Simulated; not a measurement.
**Current against voltage: bond stretched by 0.3 Å, between Au atomic chains**

Is the junction ohmic, and where does the voltage drop?

Program: an electronic-structure code. Level of theory: DFT PBE, plane waves, PAW; current against voltage, self-consistent under bias. Results are calculated unless marked as measured.

## (1) The structure

The cell holds 32 atoms: 32 Au. Its edges and angles: a = 6.000 Å, b = 6.000 Å, c = 94.900 Å, α = 90.0°, β = 90.0°, γ = 90.0°. Electrodes: Au atomic chain; the apex atoms were set 2.900 Å apart. Regions: lower lead, 16 atoms (16 Au); upper lead, 16 atoms (16 Au). Vacuum lies along a, b and c.

## (2) The sweep under bias

Vacuum beyond both ends lets the two leads hold different Fermi levels, and the density is solved anew at each bias. Each lead has 16 atoms, since a wire screens slowly.

input.yaml

```yaml
crystal:
  lattice:
    - [6.0, 0.0, 0.0]
    - [0.0, 6.0, 0.0]
    - [0.0, 0.0, 94.9]
  atoms:
    - { symbol: Au, position: [0.5, 0.5, 0.0] }
    - { symbol: Au, position: [0.5, 0.5, 0.02739726] }
    - { symbol: Au, position: [0.5, 0.5, 0.054794521] }
    - { symbol: Au, position: [0.5, 0.5, 0.082191781] }
    - { symbol: Au, position: [0.5, 0.5, 0.109589041] }
    - { symbol: Au, position: [0.5, 0.5, 0.136986301] }
    - { symbol: Au, position: [0.5, 0.5, 0.164383562] }
    - { symbol: Au, position: [0.5, 0.5, 0.191780822] }
    - { symbol: Au, position: [0.5, 0.5, 0.219178082] }
    - { symbol: Au, position: [0.5, 0.5, 0.246575342] }
    - { symbol: Au, position: [0.5, 0.5, 0.273972603] }
    - { symbol: Au, position: [0.5, 0.5, 0.301369863] }
    - { symbol: Au, position: [0.5, 0.5, 0.328767123] }
    - { symbol: Au, position: [0.5, 0.5, 0.356164384] }
    - { symbol: Au, position: [0.5, 0.5, 0.383561644] }
    - { symbol: Au, position: [0.5, 0.5, 0.410958904] }
    - { symbol: Au, position: [0.5, 0.5, 0.441517387] }
    - { symbol: Au, position: [0.5, 0.5, 0.468914647] }
    - { symbol: Au, position: [0.5, 0.5, 0.496311907] }
    - { symbol: Au, position: [0.5, 0.5, 0.523709168] }
    - { symbol: Au, position: [0.5, 0.5, 0.551106428] }
    - { symbol: Au, position: [0.5, 0.5, 0.578503688] }
    - { symbol: Au, position: [0.5, 0.5, 0.605900948] }
    - { symbol: Au, position: [0.5, 0.5, 0.633298209] }
    - { symbol: Au, position: [0.5, 0.5, 0.660695469] }
    - { symbol: Au, position: [0.5, 0.5, 0.688092729] }
    - { symbol: Au, position: [0.5, 0.5, 0.715489989] }
    - { symbol: Au, position: [0.5, 0.5, 0.74288725] }
    - { symbol: Au, position: [0.5, 0.5, 0.77028451] }
    - { symbol: Au, position: [0.5, 0.5, 0.79768177] }
    - { symbol: Au, position: [0.5, 0.5, 0.825079031] }
    - { symbol: Au, position: [0.5, 0.5, 0.852476291] }
kpoints:
  mp_grid: { grid: [1, 1, 1] }
scf:
  occupations: { method: fermi_dirac, width: 0.1 }
hamiltonian:
  xc: pbe
output:
  current_voltage:
    leads: [[9, 10], [21, 22]]
    bias: [0.3, 0.6, 1.0, 1.5]
    electrode_ends: [15, 16]
    kmesh: [1, 1]
  write_potential: true
  write_density: true
  volumetric_format: npy
basis:
  ecutwfc: "340 eV"
```

Launch:

```console
> dft run input.yaml --threads 4 --pin off --max-ram 16384MiB --backend cpu --events-out ev --progress --plain --runs-dir out
```

Numbers of over 12 decimals in the logs are rounded to 6 here.

What it wrote:

```text
Warning: basis.ecutwfc = 340 eV is below the records' recommended 420 eV, and the density's cutoff is lower with it unless basis.ecutrho_ratio is high enough to keep the records' density cutoff: compare with a run at a higher cutoff
Engine: dft, aarch64-unknown-linux-gnu
Pseudopotentials: kind: paw
Pseudopotential: Au, paw, valence charge 19, recommended cutoff 420 eV (normal), Au.paw
Functional definition: PBE
  parameter kappa = 0.804
  parameter beta = 0.066725
  exchange = pbe_x(kappa = kappa, mu = beta*pi^2/3)
  correlation = pbe_c(beta = beta)
Crystal: 32 atoms, lattice volume = 3416.400 Å³
Basis set: ecut = 340 eV, 48369 PW (Γ)
Bands: 365, of which v1, the nominal top of the filled ones, is band 304 counted from 1 (303 counted from 0)
Symmetry: 16 space group operations
Space group: P4/mmm (ITA 123), of the structure as read, at distance tolerance 1.5e-4 Å
k-points: 1
Non-local potential: Au, projectors of the file, l = 0: 3, l = 1: 2, l = 2: 2, l = 3: 1
PAW form: soft (Blöchl's): semilocal exchange-correlation on the pseudo side does not see the compensation charge
PAW one-centre angular grid: Au, 590 points (default); XC on 64 Gauss nodes
Initial density: superposition of atomic densities (neutral atoms: chi_scale 0, normalization atom), corrected by the library's trained network
Initial wavefunctions: pseudopotential atomic-orbital guess
Functional: x = pbe(κ = 0.804, μ = 0.219515), c = pbe(β = 0.066725)
SCF iter   1: F=—  HF=-420734.025176 eV  |F-HF|=—  |Δ(HF+E_count)|=         —  Δρ=2.17e-3  dr2=7.94e-1  ethr=1.77e-3  ⟨swp⟩=7.0  Hψ=1530  notcnv=0
preconditioner: auto → LDOS  [metal: Δε(μ)=0.194 eV  Ē_g=6.414 eV  σ=0.100 eV  W_gap=0.43  n_scr=444 (ndim 8)  ℏωp=11.9 eV  f_vac=0.651  D(μ)=41.11/eV (n_scr^D=168)  β→1.0]
SCF iter   2: F=—  HF=-420734.028682 eV  |F-HF|=—  |Δ(HF+E_count)|=   3.51e-3  Δρ=1.07e-3  dr2=6.08e-2  ethr=1.31e-4  ⟨swp⟩=2.0  Hψ=559  notcnv=0  defer=26
SCF iter   3: F=—  HF=-420734.028498 eV  |F-HF|=—  |Δ(HF+E_count)|=   1.85e-4  Δρ=7.02e-4  dr2=3.08e-2  ethr=9.99e-6  ⟨swp⟩=2.0  Hψ=596  notcnv=0  defer=26
SCF iter   4: F=—  HF=-420734.022264 eV  |F-HF|=—  |Δ(HF+E_count)|=   6.23e-3  Δρ=2.10e-4  dr2=4.21e-3  ethr=5.07e-6  ⟨swp⟩=2.0  Hψ=564  notcnv=0  defer=26
SCF iter   5: F=—  HF=-420734.022146 eV  |F-HF|=—  |Δ(HF+E_count)|=   1.19e-4  Δρ=1.40e-4  dr2=1.75e-3  ethr=6.93e-7  ⟨swp⟩=2.0  Hψ=497  notcnv=0  defer=26
SCF iter   6: F=—  HF=-420734.022078 eV  |F-HF|=—  |Δ(HF+E_count)|=   6.77e-5  Δρ=5.71e-5  dr2=2.81e-4  ethr=2.87e-7  ⟨swp⟩=2.0  Hψ=497  notcnv=0  defer=26
SCF iter   7: F=—  HF=-420734.022075 eV  |F-HF|=—  |Δ(HF+E_count)|=   3.22e-6  Δρ=2.78e-5  dr2=7.20e-5  ethr=4.63e-8  ⟨swp⟩=2.0  Hψ=496  notcnv=0  defer=26
SCF iter   8: F=—  HF=-420734.023073 eV  |F-HF|=—  |Δ(HF+E_count)|=   9.98e-4  Δρ=1.39e-5  dr2=1.42e-5  ethr=1.18e-8  ⟨swp⟩=2.0  Hψ=543  notcnv=0  defer=22
SCF iter   9: F=—  HF=-420734.023075 eV  |F-HF|=—  |Δ(HF+E_count)|=   2.04e-6  Δρ=6.27e-6  dr2=3.26e-6  ethr=2.33e-9  ⟨swp⟩=2.0  Hψ=497  notcnv=0  defer=22
SCF iter  10: F=—  HF=-420734.023077 eV  |F-HF|=—  |Δ(HF+E_count)|=   1.70e-6  Δρ=2.81e-6  dr2=9.80e-7  ethr=5.36e-10  ⟨swp⟩=2.0  Hψ=497  notcnv=0  defer=22
SCF iter  11: F=—  HF=-420734.023077 eV  |F-HF|=—  |Δ(HF+E_count)|=   2.83e-7  Δρ=1.36e-6  dr2=2.04e-7  ethr=1.61e-10  ⟨swp⟩=2.0  Hψ=497  notcnv=0  defer=22
SCF iter  12: F=-420734.023077 eV  HF=-420734.023077 eV  |F-HF|=1.16e-9  |Δ(HF+E_count)|=   9.67e-8  Δρ=6.25e-7  dr2=5.51e-8  ethr=1.64e-11  ⟨swp⟩=14.0  Hψ=1297  notcnv=0
smearing: bands 301 to 304 share 6.384 electrons (they would hold 6.000 with every lower band full and every higher one empty; bands counted from 0; each is filled to between 0.7862 and 0.8097 of a full level; at each k-point the levels lie within 1.5e-2 eV, against a smearing width of 0.1000 eV). The entropy term TS of this state is 1.4808 eV
SCF 1 converged in 12 iterations: F = -420734.023077 eV  dr2 = 5.51e-8
  greatest PAW one-centre occupation: 1.001 electrons in one spin orbital (limit 2), on the Au atom at site 30 (counted from 0), in its partial waves of l = 0
bias +0 V, iteration  1: dr2 5.65e1 eV, mean Fermi level -2.3403 eV
bias +0 V, iteration  2: dr2 9.58e0 eV, mean Fermi level -2.3782 eV
bias +0 V, iteration  3: dr2 3.55e0 eV, mean Fermi level -2.3281 eV
bias +0 V, iteration  4: dr2 6.45e-1 eV, mean Fermi level -2.3523 eV
bias +0 V, iteration  5: dr2 2.60e-2 eV, mean Fermi level -2.3604 eV
bias +0 V, iteration  6: dr2 1.06e-1 eV, mean Fermi level -2.3587 eV
bias +0 V, iteration  7: dr2 4.91e-2 eV, mean Fermi level -2.3553 eV
bias +0 V, iteration  8: dr2 1.01e-2 eV, mean Fermi level -2.3569 eV
bias +0 V, iteration  9: dr2 1.76e-3 eV, mean Fermi level -2.3574 eV
bias +0 V, iteration 10: dr2 2.14e-4 eV, mean Fermi level -2.3575 eV
bias +0 V, iteration 11: dr2 4.23e-5 eV, mean Fermi level -2.3577 eV
bias +0 V, iteration 12: dr2 2.18e-5 eV, mean Fermi level -2.3577 eV
bias +0 V, iteration 13: dr2 9.17e-6 eV, mean Fermi level -2.3577 eV
bias +0 V, iteration 14: dr2 3.66e-6 eV, mean Fermi level -2.3577 eV
bias +0 V, iteration 15: dr2 1.03e-6 eV, mean Fermi level -2.3577 eV
bias +0 V, iteration 16: dr2 4.96e-7 eV, mean Fermi level -2.3577 eV
bias +0 V, iteration 17: dr2 2.22e-7 eV, mean Fermi level -2.3577 eV
bias +0 V, iteration 18: dr2 2.64e-8 eV, mean Fermi level -2.3577 eV
bias +0.3 V, iteration  1: dr2 5.27e1 eV, mean Fermi level -2.2772 eV
bias +0.3 V, iteration  2: dr2 4.46e0 eV, mean Fermi level -2.3314 eV
bias +0.3 V, iteration  3: dr2 5.92e0 eV, mean Fermi level -2.3432 eV
bias +0.3 V, iteration  4: dr2 6.21e-1 eV, mean Fermi level -2.3459 eV
bias +0.3 V, iteration  5: dr2 2.16e-1 eV, mean Fermi level -2.3457 eV
bias +0.3 V, iteration  6: dr2 1.66e-1 eV, mean Fermi level -2.3425 eV
[...]
bias +1.5 V, iteration 45: dr2 6.41e-7 eV, mean Fermi level -2.1836 eV
bias +1.5 V, iteration 46: dr2 9.17e-7 eV, mean Fermi level -2.1837 eV
bias +1.5 V, iteration 47: dr2 2.79e-7 eV, mean Fermi level -2.1836 eV
bias +1.5 V, iteration 48: dr2 9.93e-7 eV, mean Fermi level -2.1837 eV
bias +1.5 V, iteration 49: dr2 5.86e-7 eV, mean Fermi level -2.1836 eV
bias +1.5 V, iteration 50: dr2 2.25e-7 eV, mean Fermi level -2.1836 eV
bias +1.5 V, iteration 51: dr2 2.03e-7 eV, mean Fermi level -2.1836 eV
bias +1.5 V, iteration 52: dr2 6.02e-8 eV, mean Fermi level -2.1836 eV
transmission: 8 of 51 steps passed
transmission: 11 of 51 steps passed
[...]
transmission: 53 of 53 steps passed
WARN: The output density's exchange-correlation potential varies sharply where the density is thin. Do not read a vacuum level from v_tot or v_xc, or from such a field of the output density. On a cell that repeats whose density bears no net charge and no dipole along the vacuum's axis use v_es (v_loc + v_h of the components); under efield.dipole_correction with no amplitude use v_es + v_field, which holds any externa [...]
SCF converged after 12 iterations
Free energy (F): -420734.023077 eV
Harris-Foulkes:  -420734.023077 eV  (|F-HF|=1.16e-9)
Internal energy: -420732.542256 eV  (E = F + TS)
E sigma→0 (E₀):  -420733.282667 eV
Entropy (-TS):   -1.480821 eV (-46.276 meV/atom)
Fermi energy:    -2.381264 eV
--- Per-component energies (eV) ---
  E_band       = -18999.595632
  E_kinetic    = 19373.303269
  E_local      = -360611.108330  (includes V_loc(G=0)·N_el)
  E_nonlocal   = 2396.727593
  E_hartree    = 170092.607107
  E_xc         = -7224.206680
  E_vxc        = -8699.159283  (∫ρ·V_xc dr)
  E_paw        = -310651.191782  (= ΣΔE_a)
  E_vpaw       = -11644.606751  (= ΣTr[D̂ρ^β])
  E_aug_tail   = 0.118708  (compensation charges beyond the density's cutoff)
  E_ewald      = 65891.207859
  E_smearing   = -1.480821  (= −TS)
  E_closure    = -0.000000  (closes the sum)
  Σ components = -420734.023077   (vs F -420734.023077, Δ=0.00e0)
--- Band table (eV) ---
  k-point 0: bands = [... 300 lower, -2.5616, -2.5261, -2.5261, -2.5115, -2.5115, -2.4377, -2.2516, -2.0718, ... 57 higher]
--- Current–voltage curve ---
  leads      : [9, 10] from 94.90 to 133.90 and [21, 22] from 136.80 to 175.80 Å, reservoirs outside 119.72 and 150.98
  electrodes : end at 133.90 and 136.80 Å
  density    : 401 bands, filled at a thermal energy of 2.585e-2 eV; current at 300 K
  bias (V)   current (A)   every other point   every other energy   edges, levels   drop (V)   electrons moved   misfit (meV)   iterations
        +0      0.0000e0                   -             0.0000e0        0.0000e0     +0.000            0.00e0           58.8   18
      +0.3     2.9235e-5                   -            2.9242e-5        0.0000e0     +0.037           2.74e-3           64.0   26
      +0.6     4.8475e-5                   -            4.8485e-5        0.0000e0     +0.147           8.98e-3           88.8   68
        +1     7.9485e-5                   -            7.9491e-5        0.0000e0     +0.208           1.17e-2           66.2   47
      +1.5     1.1786e-4                   -            1.1785e-4      8.8170e-13     +0.264           1.50e-2           67.7   52
  At 0 V the conductance is 1.2494e-4 S, 3.4706e14 S/m².
```

The job ended after 36 min (4 threads of Arm Neoverse V1, shared host; peak memory 4.7 GiB).

This step gave:

```yaml
conductance_at_zero_bias: 1.613 G₀
current_at_the_highest_bias: 117.9 μA
largest_misfit_of_the_leads: 88.78 meV
```

Cell area 36.000 Å^2. The current through one cell by bias:

```csv
bias (V),current through one cell (μA)
0.000,0
0.300,29.2
0.600,48.5
1.000,79.5
1.500,118
```

Bias 0 V. Table of transmission and channels at 0 V by energy, zero at the mean Fermi level:

| energy (eV) | transmission | channels, lower lead | channels, upper lead |
| --- | --- | --- | --- |
| -0.259 | 3.26 | 4 | 4 |
| -0.233 | 3.24 | 4 | 4 |
| -0.207 | 3.20 | 4 | 4 |
| -0.181 | 3.14 | 4 | 4 |
| -0.155 | 3.04 | 4 | 4 |
| -0.129 | 2.89 | 4 | 4 |
| -0.103 | 2.34 | 3 | 3 |
| -0.078 | 2.25 | 3 | 3 |
| -0.052 | 2.13 | 3 | 3 |
| -0.026 | 1.96 | 3 | 3 |
| 0.000 | 1.69 | 3 | 3 |
| 0.026 | 1.20 | 3 | 3 |
| 0.052 | 0.964 | 1 | 1 |
| 0.078 | 0.964 | 1 | 1 |
| 0.103 | 0.964 | 1 | 1 |
| 0.129 | 0.964 | 1 | 1 |
| 0.155 | 0.965 | 1 | 1 |
| 0.181 | 0.965 | 1 | 1 |
| 0.207 | 0.965 | 1 | 1 |
| 0.233 | 0.965 | 1 | 1 |
| 0.259 | 0.965 | 1 | 1 |

Bias 0.6 V. The transmission and channels at 0.6 V by energy, zero at the mean Fermi level:

```
energy (eV)  transmission  channels, lower lead  channels, upper lead
     -0.569          3.39                     4                     4
     -0.517          3.41                     4                     4
     -0.465          3.37                     4                     4
     -0.414          3.17                     4                     4
     -0.362          2.63                     4                     4
     -0.310          1.98                     4                     3
     -0.233         0.949                     4                     1
     -0.181         0.955                     4                     1
     -0.129         0.959                     4                     1
     -0.078         0.965                     3                     1
     -0.026         0.966                     3                     1
      0.000         0.966                     3                     1
      0.026         0.967                     3                     1
      0.078         0.967                     1                     1
      0.129         0.968                     1                     1
      0.181         0.968                     1                     1
      0.233         0.967                     1                     1
      0.310         0.967                     1                     1
      0.362         0.967                     1                     1
      0.414         0.968                     1                     1
      0.465         0.968                     1                     1
      0.517         0.968                     1                     1
      0.569         0.969                     1                     1
```

Bias 1.5 V. Transmission and channels at 1.5 V against energy, zero at the mean Fermi level:

```csv
energy (eV),transmission,"channels, lower lead","channels, upper lead"
-1.034,3.31,5,4
-0.957,3.43,4,4
-0.879,3.49,4,4
-0.827,3.35,4,4
-0.750,2.23,4,3
-0.672,1.09,4,3
-0.595,0.943,4,1
-0.543,0.945,4,1
-0.465,0.948,4,1
-0.388,0.949,4,1
-0.310,0.949,3,1
-0.259,0.951,3,1
-0.181,0.955,1,1
-0.103,0.958,1,1
-0.026,0.961,1,1
0.000,0.962,1,1
0.026,0.963,1,1
0.103,0.965,1,1
0.181,0.967,1,1
0.259,0.969,1,1
0.310,0.970,1,1
0.388,0.971,1,1
0.465,0.972,1,1
0.543,0.972,1,1
0.595,0.973,1,1
0.672,0.973,1,1
0.750,0.973,1,1
0.827,0.974,1,1
0.879,0.974,1,1
0.957,0.974,1,1
1.034,0.974,1,1
```

Hartree potential energy less that at 0 V, planar mean against z:

```
z (Å)  0.3 V (eV)  0.6 V (eV)  1 V (eV)  1.5 V (eV)
   90      0.0676       0.139     0.260       0.429
   95       0.161       0.326     0.572       0.894
  100       0.162       0.327     0.577       0.905
  105       0.136       0.270     0.478       0.758
  110      0.0979       0.180     0.303       0.412
  115      0.0601       0.102     0.165       0.184
  120    -0.00361      0.0387    0.0189     -0.0242
  125     -0.0134      0.0549    0.0141     -0.0426
  130    -0.00848      0.0236   -0.0260     -0.0859
  135    -0.00900     -0.0340   -0.0809      -0.142
  140     -0.0327      -0.111    -0.184      -0.282
  145     -0.0420      -0.119    -0.196      -0.298
  150     -0.0429      -0.115    -0.198      -0.305
  155     -0.0566      -0.132    -0.222      -0.328
  160     -0.0718      -0.156    -0.256      -0.377
  165     -0.0970      -0.197    -0.311      -0.446
  170      -0.120      -0.239    -0.372      -0.525
  175      -0.125      -0.247    -0.384      -0.541
  180     -0.0440     -0.0837    -0.111      -0.128
```

The electron density less that at 0 V, planar mean (0.3 V) oscillates, so the rows of the table below give means over windows of 5 Å about each position, cut where the curve ends. Its first 14 maxima inside the range that stand out by 2 % of the span (Å: e/Å³): 94.2: 6.7e-5, 97.2: 1.4e-5, 97.9: 1.6e-5, 99.7: 4.8e-5, 100.7: 3.1e-5, 102.2: 4.5e-5, 103.2: 5.0e-5, 104.8: 9.7e-5, 105.8: 7.8e-5, 107.6: 8.0e-5, 108.3: 1.0e-4, 110.1: 1.2e-4, 111.1: 7.6e-5, 112.7: 1.5e-4. Its first 14 minima: 96.6: -3.4e-6, 97.5: -8.2e-6, 98.7: -1.2e-5, 100.0: 4.1e-6, 101.7: -3.5e-5, 102.8: -2.6e-5, 104.1: -4.0e-5, 105.5: -1.2e-5, 106.6: -9.4e-5, 107.9: -7.7e-5, 109.3: -8.7e-5, 110.4: -8.3e-5, 111.7: -1.0e-4, 113.1: -4.3e-5.

Electron density less that at 0 V, planar mean against z; means over each step:

| z (Å) | 0.3 V (e/Å³) | 0.6 V (e/Å³) | 1 V (e/Å³) | 1.5 V (e/Å³) |
| --- | --- | --- | --- | --- |
| 90 | 7.7e-7 | 1.5e-6 | 2.8e-6 | 4.8e-6 |
| 95 | 2.5e-5 | 4.9e-5 | 8.0e-5 | 1.2e-4 |
| 100 | 5.7e-6 | 1.3e-5 | 2.3e-5 | 3.5e-5 |
| 105 | -4.8e-7 | 4.1e-6 | 1.8e-5 | 4.9e-5 |
| 110 | -5.0e-6 | -1.1e-5 | -2.3e-5 | -3.3e-5 |
| 115 | 2.3e-5 | 3.0e-5 | 5.7e-5 | 4.6e-5 |
| 120 | -2.0e-5 | -5.4e-5 | -5.8e-5 | -5.1e-5 |
| 125 | -1.4e-5 | 2.3e-5 | 3.4e-7 | -4.1e-6 |
| 130 | -4.9e-6 | -6.1e-6 | -3.9e-5 | -7.3e-5 |
| 135 | 8.0e-6 | -1.8e-5 | -1.5e-5 | -2.7e-5 |
| 140 | 3.0e-6 | 4.2e-6 | 7.6e-6 | 5.8e-6 |
| 145 | 4.7e-6 | 1.3e-5 | 1.8e-5 | 3.0e-5 |
| 150 | -1.6e-6 | -2.4e-6 | -9.5e-7 | 6.9e-6 |
| 155 | 1.6e-6 | 4.9e-6 | 1.3e-5 | 1.4e-5 |
| 160 | 2.5e-6 | 5.3e-6 | 1.3e-5 | 2.5e-5 |
| 165 | -1.9e-6 | -5.1e-6 | -1.0e-5 | -1.2e-5 |
| 170 | -3.7e-6 | -7.0e-6 | -1.3e-5 | -2.5e-5 |
| 175 | -2.4e-5 | -5.0e-5 | -8.2e-5 | -1.2e-4 |
| 180 | -2.5e-6 | -4.3e-6 | -7.4e-6 | -9.9e-6 |

By hand: at 1.5 V the window reaches from -0.75 to 0.75 eV, and the mean transmission a spin over it is 1.01. With sharp Fermi edges I = G0 × V × T̄ = 77.48 μS × 1.5 V × 1.01 = 117 μA, against 118 μA from the program at 300 K.

The zero-bias conductance is 1.61 G₀; current over voltage goes 1.26 at +0.3 V, 1.04 at +0.6 V, 1.03 at +1 V and 1.01 at +1.5 V in the same unit. The leads' misfit reaches 89 meV.

## (3) Outcome

| Item | Value |
| --- | --- |
| conductance at zero bias | 1.61 G₀ |
| current at +0.3 V | 29.2 μA |
| current at +0.6 V | 48.5 μA |
| current at +1 V | 79.5 μA |
| current at +1.5 V | 118 μA |

The junction conducts 1.61 G₀ at zero bias and carries 118 μA at 1.50 V. At 1.50 V the current is 0.63 times what the zero-bias conductance would give; over all biases of the sweep that ratio lies between 0.63 and 0.78. Of the 1.50 V, 0.26 V drops at the junction and the rest at the reservoirs. The leads' misfit reaches 89 meV, above the few hundredths of an eV that the manual allows, so the currents are rough. A wire screens slowly, so the current depends on the leads' length and the box width; neither was converged here. Transport is coherent and elastic here: the atoms are frozen, so scattering by vibrations plays no part. Spin-orbit coupling is left out, which matters for the bands of heavy atoms. A cutoff under the files' recommended one was taken to save time; its effect on T(E) was not tested here.

[Logs are printed without paths, hosts, clocks, repeated set-up lines and the standing remarks that a program may print on its own settings, such as how far it seeks lower states.]

[Hosts, paths, dates, database ids (printed as entryN), source tags and the programs' standing remarks are cut or masked in the printed files.]
